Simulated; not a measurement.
Records of electronic-structure calculations.

```xyz
3
Lattice="4.295 0.000 0.000 -2.148 3.720 0.000 0.000 0.000 3.195" Properties=species:S:1:pos:R:3 pbc="T T T" subject="Is HfZnGa in the AlB2 type a stable metal?" method="DFT PBE, scalar-relativistic, plane waves, PAW" program="unnamed code" settings_of_one_run="cutoff 420 eV, 6×6×8 k-mesh, Methfessel-Paxton occupations, smearing width 0.2 eV, 3×3×2 q-mesh" cost="7 runs, 8.7 min in all on 4 threads of Arm Neoverse V1, shared host (the runs of this entry)" notes="The structure was built from a prototype and need not be the compound’s stable phase. The program’s warnings: vibrations at or below zero. No spin–orbit coupling, which matters for Hf. The structure is a hand-built model. The structure was built by hand as an ordered model, and its stability against other phases was not tested." phonon_run_of_the_rows_without_a_label_of_their_own="PBE, q 3×3×2, k 6×6×8" softest_mode_on_the_q_mesh="31.8 cm⁻¹ at q = (0.333, 0.333, 0.5)" highest_frequency_solved_or_plainly_interpolated="257 cm⁻¹"
Hf    0.000    0.000    0.000
Ga    0.000    2.480    1.597
Zn    2.148    1.240    1.597
```

[Logs are printed without paths, hosts, clocks, repeated set-up lines and the standing remarks that a program may print on its own settings, such as how far it seeks lower states.]

[Hosts, paths, dates, database ids (printed as entryN), source tags and the programs' standing remarks are cut or masked in the printed files.]
